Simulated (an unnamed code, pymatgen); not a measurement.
# Powder pattern of MoH2

```cif
data_sample
_cell_length_a 4.39622
_cell_length_b 4.39622
_cell_length_c 4.39622
_cell_angle_alpha 90.0000
_cell_angle_beta 90.0000
_cell_angle_gamma 90.0000
_space_group_name_H-M_alt 'P 1'
_space_group_IT_number 1
loop_
_space_group_symop_operation_xyz
  'x,y,z'
loop_
_atom_site_label
_atom_site_type_symbol
_atom_site_fract_x
_atom_site_fract_y
_atom_site_fract_z
_atom_site_occupancy
  Mo1 Mo 0.000000 0.000000 0.000000 1
  Mo2 Mo 0.000000 0.500000 0.500000 1
  Mo3 Mo 0.500000 0.000000 0.500000 1
  Mo4 Mo 0.500000 0.500000 0.000000 1
  H1 H 0.250000 0.250000 0.750000 1
  H2 H 0.250000 0.750000 0.750000 1
  H3 H 0.250000 0.750000 0.250000 1
  H4 H 0.250000 0.250000 0.250000 1
  H5 H 0.750000 0.250000 0.250000 1
  H6 H 0.750000 0.750000 0.250000 1
  H7 H 0.750000 0.750000 0.750000 1
  H8 H 0.750000 0.250000 0.750000 1
```

A made-up structure: cell and coordinates come from a r2SCAN relaxation of a made-up starting structure.

Q: Which lines appear with Cu Kα1 X-rays, λ = 1.54056 Å between 5° and 120°, and how strong are they (lines of intensity 0.5 or more; isotropic B of 0.86 Å² (Mo) and 1.75 Å² (H))?

| 2θ (°) | d (Å) | I | hkl |
| --- | --- | --- | --- |
| 35.333 | 2.5382 | 100.0 | 111 |
| 41.027 | 2.1981 | 45.5 | 200 |
| 59.416 | 1.5543 | 29.0 | 220 |
| 71.059 | 1.3255 | 31.0 | 311 |
| 74.740 | 1.2691 | 8.6 | 222 |
| 88.992 | 1.0991 | 4.1 | 400 |
| 99.590 | 1.0086 | 13.1 | 331 |
| 103.179 | 0.9830 | 12.4 | 420 |
| 118.268 | 0.8974 | 12.1 | 422 |

The strongest lines are 111 at 35.33°, 200 at 41.03° and 311 at 71.06°. These are simulated lines (pymatgen; kinematic powder X-ray diffraction, neutral independent atoms without anomalous dispersion, Lorentz-polarisation factor of an unpolarised beam without monochromator).

Intensity goes as |F|² × multiplicity × Lorentz-polarisation factor, with F = Σ f exp(−B s²) × Σ exp 2πi(hx + ky + lz) over the elements, s = sin θ/λ (f in electrons):

| hkl | s (Å⁻¹) | Mo: f·T × phase sum | H: f·T × phase sum | abs F | m | LP | I |
| --- | --- | --- | --- | --- | --- | --- | --- |
| 111 | 0.197 | 32.28 × (4.00) | 0.46 × (0.00) | 129.1 | 8 | 19.0 | 100.0 |
| 222 | 0.394 | 21.80 × (4.00) | 0.10 × (-8.00) | 86.4 | 8 | 3.7 | 8.6 |
| 331 | 0.496 | 17.80 × (4.00) | 0.05 × (0.00) | 71.2 | 24 | 2.7 | 13.1 |

For 111, |F| is 97 % of what all atoms in phase would give; for 331 it is 99 %.

Q: Which lines appear with neutrons of λ = 2.41 Å between 5° and 90°, and how strong are they (lines of intensity 1 or more; no thermal factor)?

| 2θ (°) | d (Å) | I | hkl |
| --- | --- | --- | --- |
| 56.687 | 2.5382 | 37.8 | 111 |
| 66.487 | 2.1981 | 100.0 | 200 |

The strongest lines are 200 at 66.49° and 111 at 56.69°. Calculated with pymatgen: kinematic powder neutron diffraction, constant wavelength, bound coherent scattering lengths of natural elements, Lorentz factor 1/(sin² θ cos θ), nuclear scattering alone.

Scattering powers: Mo Z = 42, b = 6.715 fm and H Z = 1, b = -3.739 fm. H scatters neutrons with a negative length.

Natural hydrogen adds a large incoherent background, which is why such samples are usually deuterated.

Run times and hardware (MoH2), all on 4 threads of Arm Neoverse V2, shared host:

| program | run | level | atoms | k-mesh | cutoff | wall time |
| --- | --- | --- | --- | --- | --- | --- |
| pymatgen | X-ray powder pattern | – | – | – | – | 1.2 s |
| pymatgen | neutron powder pattern | – | – | – | – | 1.3 s |
| unnamed code | cell relaxation | r2SCAN | 3 | 10×10×10 | 500 eV | 2.3 s |

[Logs are printed without paths, hosts, clocks, repeated set-up lines and the standing remarks that a program may print on its own settings, such as how far it seeks lower states.]

[A formula made up here can match a known compound.]
